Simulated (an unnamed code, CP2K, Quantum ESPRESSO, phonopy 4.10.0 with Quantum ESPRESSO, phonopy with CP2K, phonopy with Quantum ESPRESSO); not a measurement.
# CeSnS3 (Pm-3m): zone-centre modes from displaced atoms

Aim: the zone-centre modes of CeSnS3 (Pm-3m) from the forces on displaced atoms, in more than one program.

Method: DFT PBE, scalar-relativistic, plane waves, PseudoDojo norm-conserving, 4f in core pseudopotentials (first level), in Quantum ESPRESSO 7.5.

The structure was built from a prototype and need not be the compound's stable phase.

**1. The starting structure**

Symmetry: Pm-3m, No. 221, cubic system. The conventional cell has a = 5.312 Å, b = 5.312 Å, c = 5.312 Å, α = 90.00°, β = 90.00°, γ = 90.00°. Nearest to Sn lie 12 S at 3.76 Å. Nearest to Ce lie 6 S at 2.66 Å. Nearest to S lie 2 Ce at 2.66 Å. Farther neighbours and most contacts between anions are not listed.

Coordinates:

```cif
data_structure
_symmetry_space_group_name_H-M 'P 1'
_symmetry_Int_Tables_number 1
_cell_length_a 5.3116
_cell_length_b 5.3116
_cell_length_c 5.3116
_cell_angle_alpha 90.000
_cell_angle_beta 90.000
_cell_angle_gamma 90.000
_cell_volume 149.86
loop_
_atom_site_label
_atom_site_type_symbol
_atom_site_fract_x
_atom_site_fract_y
_atom_site_fract_z
_atom_site_occupancy
Sn1 Sn 0.00000 0.00000 0.00000 1
Ce2 Ce 0.50000 0.50000 0.50000 1
S3 S 0.50000 0.50000 0.00000 1
S4 S 0.50000 0.00000 0.50000 1
S5 S 0.00000 0.50000 0.50000 1
```

**2. A first look**

A cheap run with smearing and empty bands tells whether the crystal has a gap, which sets the smearing width and the k meshes later on.

This step: DFT PBE, scalar-relativistic, plane waves, norm-conserving pseudopotentials, 4f in core (unnamed code).

Input file input.yaml:

```yaml
crystal:
  lattice:
    - [5.3116, 0.0, 0.0]
    - [0.0, 5.3116, 0.0]
    - [0.0, 0.0, 5.3116]
  atoms:
    - { symbol: Sn, position: [0.0, 0.0, 0.0] }
    - { symbol: Ce, position: [0.5, 0.5, 0.5] }
    - { symbol: S, position: [0.5, 0.5, 0.0] }
    - { symbol: S, position: [0.5, 0.0, 0.5] }
    - { symbol: S, position: [0.0, 0.5, 0.5] }
kpoints:
  mp_grid: { grid: [4, 4, 4] }
hamiltonian:
  xc: pbe
  pseudopotentials:
    kind: nc
    paw: { Ce: "pseudopotentials/pbe/nc/lanthanide_3plus/Ce.nc.paw" }
scf:
  occupations: { method: gaussian, width: 0.1 }
output:
  forces: true
  stress: true
  eigenvalues: true
```

The run is started by

```sh
$ dft run input.yaml --threads 4 --pin off --max-ram 9216MiB --backend cpu --events-out ev --progress --plain --runs-dir out
```

Numbers of over 12 decimals in the logs are rounded to 6 here.

What it wrote:

```text
Engine: dft, aarch64-unknown-linux-gnu
Pseudopotentials: kind: nc
Pseudopotential: Sn, nc, valence charge 14, recommended cutoff 979.609905 eV (normal), Sn.nc.paw
Pseudopotential: Ce, nc, valence charge 11, recommended cutoff 653.07327 eV (normal), <dir>
Pseudopotential: S, nc, valence charge 6, recommended cutoff 770 eV (normal), S.nc.paw (PseudoDojo's, or run here from an input of PseudoDojo's: the run reads no file of this project's for it)
Functional definition: PBE
  parameter kappa = 0.804
  parameter beta = 0.066725
  exchange = pbe_x(kappa = kappa, mu = beta*pi^2/3)
  correlation = pbe_c(beta = beta)
Crystal: 5 atoms, lattice volume = 149.857 Å³
Basis set: ecut = 979.609905 eV, 10395 PW (Γ), exchange–correlation on 120×120×120 points (8 copies of the dense FFT grid, shifted against one another)
Bands: 27, of which v1, the nominal top of the filled ones, is band 22 counted from 1 (21 counted from 0)
[...]
--- Forces (eV/Å), atoms counted from 1 ---
  atom   1  Sn     0.00000000    -0.00000000    -0.00000000
  atom   2  Ce     0.00000000    -0.00000000    -0.00000000
  atom   3  S      0.00000000    -0.00000000    -0.00000000
  atom   4  S     -0.00000000    -0.00000000     0.00000000
  atom   5  S      0.00000000    -0.00000000     0.00000000
  max |Σ_I F_I| component: 3.81e-29 eV/Å
--- Stress (GPa, compression-positive) ---
        4.133994      -0.000000       0.000000
        0.000000       4.133994       0.000000
        0.000000       0.000000       4.133994
  P = ⅓ Tr σ = 4.1340 GPa (41.340 kbar)
--- Band table (eV; the first three rows and the last of 10) ---
  k-point 0: bands = [... 18 lower, 4.6507, 5.5191, 5.5191, 5.5191, 7.8230, 7.8230, 7.8230, 7.9338, ... 1 higher]
  k-point 1: bands = [... 18 lower, 4.3723, 4.4924, 5.4607, 5.4607, 6.9325, 7.4787, 7.4787, 7.9985, ... 1 higher]
  k-point 2: bands = [... 18 lower, 4.3486, 4.5607, 5.4594, 5.4594, 6.0568, 7.1579, 7.1579, 8.0677, ... 1 higher]
  k-point 9: bands = [... 18 lower, 2.5452, 5.5242, 5.5242, 5.5242, 7.6647, 7.6647, 7.6647, 11.7249, ... 1 higher]
[key lines of the parts left out:]
SCF converged after 10 iterations
Free energy (F): -4080.283366 eV
Fermi energy:    5.396628 eV
```

Elapsed: 4.1 s, on 4 threads of Arm Neoverse V1, shared host; peak memory 0.73 GiB.

Worked out from the results:

```
pressure          : 4.134 GPa
volume per atom   : 29.97 Å³
gap on the k-mesh : 0 eV
```

No gap opens on this mesh, so smearing is kept; the start stands at 4.1 GPa.

**3. Relaxing the cell, Quantum ESPRESSO PBE**

A level has its own equilibrium cell, which is sought here; levels that aren't relaxed below take the first one's cell. Plane waves with 4f in core potentials: the basis doesn't move with the atoms and converges with the cutoff.

This step: DFT PBE, scalar-relativistic, plane waves, PseudoDojo norm-conserving, 4f in core pseudopotentials (Quantum ESPRESSO 7.5).

Input file relax.py:

```python
import os
import numpy as np
from ase.io import read, write
from ase.calculators.espresso import Espresso, EspressoProfile
from ase.constraints import FixSymmetry
from ase.optimize import BFGS
from ase.filters import FrechetCellFilter

def calculator(label):
    return Espresso(profile=EspressoProfile(command='mpirun -n 4 pw.x -nk 4', pseudo_dir=os.path.abspath('pseudo')), directory=label,
                    pseudopotentials={'Sn': 'Sn.upf', 'Ce': 'Ce.upf', 'S': 'S.upf'}, kpts=(8, 8, 8),
                    input_data=dict(ecutwfc=75.0, ecutrho=300.0, occupations='smearing', smearing='fd', degauss=0.00735, conv_thr=1e-10,
                                    mixing_beta=0.7, electron_maxstep=200, tprnfor=True, tstress=True, disk_io='none'))

atoms = read('POSCAR')
atoms.set_constraint(FixSymmetry(atoms, symprec=1e-3))
atoms.calc = calculator('relax')
opt = BFGS(FrechetCellFilter(atoms), trajectory='relax.traj')
if not opt.run(fmax=0.002, steps=80):
    raise RuntimeError('relaxation not converged')
print('cell', atoms.cell.cellpar().round(4), 'volume per atom', round(atoms.get_volume() / len(atoms), 4))
```

Input file POSCAR:

```
Sn Ce S 
 1.0000000000000000
     5.3116000000000003    0.0000000000000000    0.0000000000000000
     0.0000000000000000    5.3116000000000003    0.0000000000000000
     0.0000000000000000    0.0000000000000000    5.3116000000000003
 Sn  Ce  S  
   1   1   3
Direct
  0.0000000000000000  0.0000000000000000  0.0000000000000000
  0.5000000000000000  0.5000000000000000  0.5000000000000000
  0.5000000000000000  0.5000000000000000  0.0000000000000000
  0.5000000000000000  0.0000000000000000  0.5000000000000000
  0.0000000000000000  0.5000000000000000  0.5000000000000000
```

The run is started by

```sh
$ python relax.py
```

What it wrote:

```text
[clock times left out]
Step          Energy          fmax
BFGS:    0    -4016.840073        0.849879
BFGS:    1    -4016.869798        0.781665
BFGS:    2    -4017.040819        0.052853
BFGS:    3    -4017.041685        0.003668
BFGS:    4    -4017.041690        0.000000
cell [ 5.4866  5.4866  5.4866 90.     90.     90.    ] volume per atom 33.033
```

Relaxation path:

| step | energy less that of the first step (eV) | volume (Å³) |
| --- | --- | --- |
| 1 | 0.0000 | 149.86 |
| 2 | -0.0297 | 150.95 |
| 3 | -0.2007 | 164.09 |
| 4 | -0.2016 | 165.09 |
| 5 | -0.2016 | 165.16 |

| conventional cell, symmetrised | before | after | change |
| --- | --- | --- | --- |
| a (Å) | 5.312 | 5.487 | +3.3 % |
| b (Å) | 5.312 | 5.487 | +3.3 % |
| c (Å) | 5.312 | 5.487 | +3.3 % |
| volume (Å³/atom) | 29.97 | 33.03 | +10.2 % |

The relaxed structure:

```xyz
5
Lattice="5.4866 0.0000 0.0000 0.0000 5.4866 0.0000 0.0000 0.0000 5.4866" Properties=species:S:1:pos:R:3 pbc="T T T"
Sn    0.0000    0.0000    0.0000
Ce    2.7433    2.7433    2.7433
S     2.7433    2.7433    0.0000
S     2.7433    0.0000    2.7433
S     0.0000    2.7433    2.7433
```

Worked out from the results:

```yaml
volume_per_atom: 33.03 Å³
```

The cutoff is raised for this step, since the stress converges more slowly than the forces and a low one would shrink the cell.

**4. Forces on displaced atoms, Quantum ESPRESSO PBE (own cell)**

At the zone centre all cells move alike, so single atoms of the unit cell are moved, by 0.01 Å along the few directions that symmetry leaves unlike.

Input file forces.py:

```python
import os
import numpy as np
from ase.io import read, write
from ase.calculators.espresso import Espresso, EspressoProfile
from glob import glob

def calculator(label):
    return Espresso(profile=EspressoProfile(command='mpirun -n 4 pw.x -nk 4', pseudo_dir=os.path.abspath('pseudo')), directory=label,
                    pseudopotentials={'Sn': 'Sn.upf', 'Ce': 'Ce.upf', 'S': 'S.upf'}, kpts=(8, 8, 8),
                    input_data=dict(ecutwfc=64.0, ecutrho=256.0, occupations='smearing', smearing='fd', degauss=0.00735, conv_thr=1e-10,
                                    mixing_beta=0.7, electron_maxstep=200, tprnfor=True, tstress=False, disk_io='none'))

forces = []
for name in sorted(glob('POSCAR-*')):
    atoms = read(name, format='vasp')
    atoms.calc = calculator(name.replace('POSCAR', 'disp'))
    forces.append(atoms.get_forces())
    print(name, 'energy', round(atoms.get_potential_energy(), 6), 'eV  largest force', round(float(abs(forces[-1]).max()), 5), 'eV/A', flush=True)
np.save('forces.npy', np.array(forces))
```

Input file POSCAR:

```
Sn Ce S 
 1.0000000000000000
     5.4866342000000010    0.0000000000000000    0.0000000000000000
     0.0000000000000000    5.4866342000000010    0.0000000000000000
     0.0000000000000000    0.0000000000000000    5.4866342000000010
 Sn  Ce  S  
   1   1   3
Direct
  0.0000000000000000  0.0000000000000000  0.0000000000000000
  0.5000000000000000  0.5000000000000000  0.5000000000000000
  0.5000000000000000  0.5000000000000000  0.0000000000000000
  0.5000000000000000  0.0000000000000000  0.5000000000000000
  0.0000000000000000  0.5000000000000000  0.5000000000000000
```

Input file displace.py:

```python
import phonopy
from phonopy.interface.calculator import read_crystal_structure, write_supercells_with_displacements

cell, info = read_crystal_structure('POSCAR', interface_mode='vasp')
ph = phonopy.Phonopy(cell, supercell_matrix=[1, 1, 1], primitive_matrix='P')
ph.generate_displacements(distance=0.01)
write_supercells_with_displacements('vasp', ph.supercell, ph.supercells_with_displacements)
ph.save('phonopy_disp.yaml')
print(len(ph.supercells_with_displacements), 'displaced supercells of', len(ph.supercell), 'atoms')
```

The run is started by

```sh
$ python displace.py
$ python forces.py
```

What it wrote:

```text
POSCAR-001 energy -4017.029238 eV  largest force 0.03056 eV/A
POSCAR-002 energy -4017.02868 eV  largest force 0.09624 eV/A
POSCAR-003 energy -4017.028846 eV  largest force 0.07918 eV/A
```

The largest force components lie between 0.031 and 0.096 eV/Å.

**5. Force constants by phonopy, Quantum ESPRESSO PBE (own cell)**

Forces over shifts give the constants, symmetry fills in the rest, and the drift of the forces is removed so that the acoustic modes vanish at Γ.

Input file phonons.py:

```python
import numpy as np
import phonopy

ph = phonopy.load('phonopy_disp.yaml', produce_fc=False, is_nac=False)
f = np.load('forces.npy')
ph.forces = f - f.mean(axis=1, keepdims=True)
ph.produce_force_constants()
ph.symmetrize_force_constants()
ph.run_qpoints([[0, 0, 0]])
print('THz', np.round(ph.qpoints.frequencies[0], 3))
ph.set_irreps([0, 0, 0], degeneracy_tolerance=0.05)
ph.show_irreps()
```

The run is started by

```sh
$ python phonons.py
```

What it wrote:

```text
THz [-4.176 -4.176 -4.176 -3.807 -3.807 -3.807 -0.69  -0.69  -0.69  -0.
  0.     0.    10.024 10.024 10.024]

-------------------------------
  Irreducible representations
-------------------------------
q-point: [0. 0. 0.]
Point group: m-3m
Point group at q-point: m-3m

Original rotation matrices:

     1         2         3         4         5         6
 --------  --------  --------  --------  --------  --------
  1  0  0  -1  0  0   0 -1  0   0  1  0  -1  0  0   1  0  0
  0  1  0   0 -1  0   1  0  0  -1  0  0   0 -1  0   0  1  0
  0  0  1   0  0 -1   0  0  1   0  0 -1   0  0  1   0  0 -1

     7         8         9        10        11        12
 --------  --------  --------  --------  --------  --------
  0  1  0   0 -1  0   1  0  0  -1  0  0   0 -1  0   0  1  0
 -1  0  0   1  0  0   0 -1  0   0  1  0  -1  0  0   1  0  0
  0  0  1   0  0 -1   0  0 -1   0  0  1   0  0 -1   0  0  1

    13        14        15        16        17        18
 --------  --------  --------  --------  --------  --------
 -1  0  0   1  0  0   0  1  0   0 -1  0   0  0  1   0  0 -1
  0  1  0   0 -1  0   1  0  0  -1  0  0   1  0  0  -1  0  0
  0  0 -1   0  0  1   0  0 -1   0  0  1   0  1  0   0 -1  0

    19        20        21        22        23        24
 --------  --------  --------  --------  --------  --------
  0  0  1   0  0 -1   0  0  1   0  0 -1   0  0  1   0  0 -1
  0 -1  0   0  1  0  -1  0  0   1  0  0   0  1  0   0 -1  0
  1  0  0  -1  0  0   0 -1  0   0  1  0  -1  0  0   1  0  0

    25        26        27        28        29        30
 --------  --------  --------  --------  --------  --------
  0  0 -1   0  0  1   0  0 -1   0  0  1   0  0 -1   0  0  1
  1  0  0  -1  0  0   0 -1  0   0  1  0  -1  0  0   1  0  0
  0 -1  0   0  1  0  -1  0  0   1  0  0   0  1  0   0 -1  0

    31        32        33        34        35        36
 --------  --------  --------  --------  --------  --------
  0  0 -1   0  0  1   0  1  0   0 -1  0   1  0  0  -1  0  0
[...]
37        38        39        40        41        42
 --------  --------  --------  --------  --------  --------
[...]
43        44        45        46        47        48
 --------  --------  --------  --------  --------  --------
[...]
Transformation matrix:

 1.000  0.000  0.000
 0.000  1.000  0.000
 0.000  0.000  1.000

Rotation matrices after transformation matrix:

     E         i        C4        S4       C4^2       sgh
 --------  --------  --------  --------  --------  --------
[...]
C4        S4       C4^2       sgh       C2        sgd
 --------  --------  --------  --------  --------  --------
[...]
C4^2       sgh       C2        sgd       C3        S6
 --------  --------  --------  --------  --------  --------
[...]
C2        sgd       C3        S6        C4        S4
 --------  --------  --------  --------  --------  --------
[...]
C3        S6        C2        sgd       C3        S6
 --------  --------  --------  --------  --------  --------
[...]
C4        S4        C3        S6        C4        S4
 --------  --------  --------  --------  --------  --------
[...]
0  1  0   0 -1  0   0  0  1   0  0 -1   0  0  1   0  0 -1
  1  0  0  -1  0  0   1  0  0  -1  0  0   0 -1  0   0  1  0

    C3        S6        C2        sgd       C3        S6
 --------  --------  --------  --------  --------  --------
  0 -1  0   0  1  0  -1  0  0   1  0  0   0 -1  0   0  1  0
  0  0  1   0  0 -1   0  0  1   0  0 -1   0  0 -1   0  0  1
 -1  0  0   1  0  0   0  1  0   0 -1  0   1  0  0  -1  0  0

    C2        sgd       C3        S6        C4        S4
 --------  --------  --------  --------  --------  --------
 -1  0  0   1  0  0   0  1  0   0 -1  0   1  0  0  -1  0  0
  0  0 -1   0  0  1   0  0 -1   0  0  1   0  0 -1   0  0  1
  0 -1  0   0  1  0  -1  0  0   1  0  0   0  1  0   0 -1  0

Character table:

  1 (  -4.176): T1u
    ( 3,   0.0) ( 3, 180.0) ( 1,   0.0) ( 1, 180.0) ( 1, 180.0) ( 1,   0.0)
    ( 1,   0.0) ( 1, 180.0) ( 1, 180.0) ( 1,   0.0) ( 1, 180.0) ( 1,   0.0)
    ( 1, 180.0) ( 1,   0.0) ( 1, 180.0) ( 1,   0.0) ( 0,   0.0) ( 0,   0.0)
    ( 1, 180.0) ( 1,   0.0) ( 0,   0.0) ( 0,   0.0) ( 1,   0.0) ( 1, 180.0)
    ( 0,   0.0) ( 0,   0.0) ( 1, 180.0) ( 1,   0.0) ( 0,   0.0) ( 0,   0.0)
    ( 1,   0.0) ( 1, 180.0) ( 0,   0.0) ( 0,   0.0) ( 1,   0.0) ( 1, 180.0)
    ( 0,   0.0) ( 0,   0.0) ( 1, 180.0) ( 1,   0.0) ( 0,   0.0) ( 0,   0.0)
    ( 1, 180.0) ( 1,   0.0) ( 0,   0.0) ( 0,   0.0) ( 1,   0.0) ( 1, 180.0)

  4 (  -3.807): T2u
    ( 3,   0.0) ( 3, 180.0) ( 1, 180.0) ( 1,   0.0) ( 1, 180.0) ( 1,   0.0)
    ( 1, 180.0) ( 1,   0.0) ( 1, 180.0) ( 1,   0.0) ( 1,   0.0) ( 1, 180.0)
    ( 1, 180.0) ( 1,   0.0) ( 1,   0.0) ( 1, 180.0) ( 0,   0.0) ( 0,   0.0)
    ( 1,   0.0) ( 1, 180.0) ( 0,   0.0) ( 0,   0.0) ( 1, 180.0) ( 1,   0.0)
    ( 0,   0.0) ( 0,   0.0) ( 1,   0.0) ( 1, 180.0) ( 0,   0.0) ( 0,   0.0)
    ( 1, 180.0) ( 1,   0.0) ( 0,   0.0) ( 0,   0.0) ( 1, 180.0) ( 1,   0.0)
    ( 0,   0.0) ( 0,   0.0) ( 1,   0.0) ( 1, 180.0) ( 0,   0.0) ( 0,   0.0)
    ( 1,   0.0) ( 1, 180.0) ( 0,   0.0) ( 0,   0.0) ( 1, 180.0) ( 1,   0.0)

  7 (  -0.690): T1u
[...]
10 (  -0.000): T1u
[...]
13 (  10.024): T1u
    ( 3,   0.0) ( 3, 180.0) ( 1,   0.0) ( 1, 180.0) ( 1, 180.0) ( 1,   0.0)
    ( 1,   0.0) ( 1, 180.0) ( 1, 180.0) ( 1,   0.0) ( 1, 180.0) ( 1,   0.0)
    ( 1, 180.0) ( 1,   0.0) ( 1, 180.0) ( 1,   0.0) ( 0,   0.0) ( 0,   0.0)
    ( 1, 180.0) ( 1,   0.0) ( 0,   0.0) ( 0,   0.0) ( 1,   0.0) ( 1, 180.0)
    ( 0,   0.0) ( 0,   0.0) ( 1, 180.0) ( 1,   0.0) ( 0,   0.0) ( 0,   0.0)
    ( 1,   0.0) ( 1, 180.0) ( 0,   0.0) ( 0,   0.0) ( 1,   0.0) ( 1, 180.0)
    ( 0,   0.0) ( 0,   0.0) ( 1, 180.0) ( 1,   0.0) ( 0,   0.0) ( 0,   0.0)
    ( 1, 180.0) ( 1,   0.0) ( 0,   0.0) ( 0,   0.0) ( 1,   0.0) ( 1, 180.0)
```

Numbers from this step:

- highest optical zone-centre mode (no LO-TO term): 334.4 cm⁻¹
- lowest optical zone-centre mode: -139.3 cm⁻¹

No LO-TO term; unit eigenvectors of the mass-weighted matrix. The modes at Γ (shares of kinetic energy by element, %) (negative means imaginary):

| mode | frequency (cm⁻¹) | symmetry | Sn % | Ce % | S % |
| --- | --- | --- | --- | --- | --- |
| 1 | -139.3 | T1u | 35 | 0 | 65 |
| 2 | -139.3 | T1u | 35 | 0 | 65 |
| 3 | -139.3 | T1u | 35 | 0 | 65 |
| 4 | -127.0 | T2u | 0 | 0 | 100 |
| 5 | -127.0 | T2u | 0 | 0 | 100 |
| 6 | -127.0 | T2u | 0 | 0 | 100 |
| 7 | -23.0 | T1u | 31 | 46 | 23 |
| 8 | -23.0 | T1u | 31 | 46 | 23 |
| 9 | -23.0 | T1u | 31 | 46 | 23 |
| 10 | 0.0 | T1u | 33 | 39 | 27 |
| 11 | 0.0 | T1u | 33 | 39 | 27 |
| 12 | 0.0 | T1u | 33 | 39 | 27 |
| 13 | 334.4 | T1u | 0 | 14 | 86 |
| 14 | 334.4 | T1u | 0 | 14 | 86 |
| 15 | 334.4 | T1u | 0 | 14 | 86 |

Displacements in mode 3 (-139.3 cm⁻¹), the largest set to 1:
```
Sn1  0.00  0.54  0.23
Ce2  0.00  0.02  0.01
S3   0.00 -1.00 -0.04
S4   0.00 -0.10 -0.43
S5   0.00 -1.00 -0.43
```

Displacements in mode 7 (-23.0 cm⁻¹), the largest set to 1:
```
Sn1  0.00  0.03 -0.89
Ce2  0.00 -0.03  1.00
S3   0.00  0.03  0.73
S4   0.00 -0.02 -0.89
S5   0.00  0.03 -0.89
```

The lowest optical mode at Γ is imaginary, 139i cm⁻¹.

**6. Displaced cells, CP2K GFN1-xTB**

Extended tight binding keeps a minimal basis and fitted matrix elements, to save cost against DFT; its parameters were fitted to molecules.

This step: GFN1-xTB tight binding, periodic (CP2K 2026.2).

Input file forces.py:

```python
import os
import numpy as np
from ase.io import read, write
from ase.calculators.cp2k import CP2K
from glob import glob

INP = '''&FORCE_EVAL
 &DFT
  &QS
   METHOD xTB
   EPS_DEFAULT 1E-12
   &XTB
    GFN_TYPE 1
    DO_EWALD T
    CHECK_ATOMIC_CHARGES F
   &END
  &END
  &POISSON
   &EWALD
    EWALD_TYPE SPME
    ALPHA 1.0
    GMAX 75
   &END
  &END
  &KPOINTS
   SCHEME MONKHORST-PACK 8 8 8
   GAMMA_CENTERED T
  &END
  &SCF
   EPS_SCF 1E-6
   SCF_GUESS ATOMIC
   ADDED_MOS 10
   &DIAGONALIZATION
   &END
   &MIXING
    METHOD BROYDEN_MIXING
    ALPHA 0.2
    NBUFFER 10
   &END
   &SMEAR
    METHOD FERMI_DIRAC
    ELECTRONIC_TEMPERATURE 1160
   &END
  &END
 &END
&END'''

def calculator(label):
    return CP2K(command='mpirun -n 4 cp2k.psmp -s', label=label, xc=None, basis_set=None, basis_set_file=None, potential_file=None,
                pseudo_potential=None, cutoff=None, max_scf=200, poisson_solver=None, stress_tensor=False, print_level='MEDIUM', inp=INP)

forces = []
for name in sorted(glob('POSCAR-*')):
    atoms = read(name, format='vasp')
    atoms.calc = calculator(name.replace('POSCAR', 'disp'))
    forces.append(atoms.get_forces())
    print(name, 'energy', round(atoms.get_potential_energy(), 6), 'eV  largest force', round(float(abs(forces[-1]).max()), 5), 'eV/A', flush=True)
    atoms.calc.close()
np.save('forces.npy', np.array(forces))
```

POSCAR is that of step 4.

displace.py: that of step 4 with these lines changed.

```diff
@@ -5,3 +5,3 @@
 ph = phonopy.Phonopy(cell, supercell_matrix=[1, 1, 1], primitive_matrix='P')
-ph.generate_displacements(distance=0.01)
+ph.generate_displacements(distance=0.03)
 write_supercells_with_displacements('vasp', ph.supercell, ph.supercells_with_displacements)
```

The run is started by

```sh
$ python displace.py
$ python forces.py
```

What it wrote:

```text
POSCAR-001 energy -395.535351 eV  largest force 0.19514 eV/A
POSCAR-002 energy -395.530048 eV  largest force 0.1573 eV/A
POSCAR-003 energy -395.531559 eV  largest force 0.12926 eV/A
```

Worked out from the results:

```
net force left over, by displaced cell : 0, 0, 0 eV/Å
```

The largest force components lie between 0.13 and 0.20 eV/Å.

(Part 1 of 2 ends here.)

[Host names and launcher messages were left out of these logs when they were recorded.]

[Logs are printed without paths, hosts, clocks, repeated set-up lines and the standing remarks that a program may print on its own settings, such as how far it seeks lower states.]

[Hosts, paths, dates, database ids (printed as entryN), source tags and the programs' standing remarks are cut or masked in the printed files.]
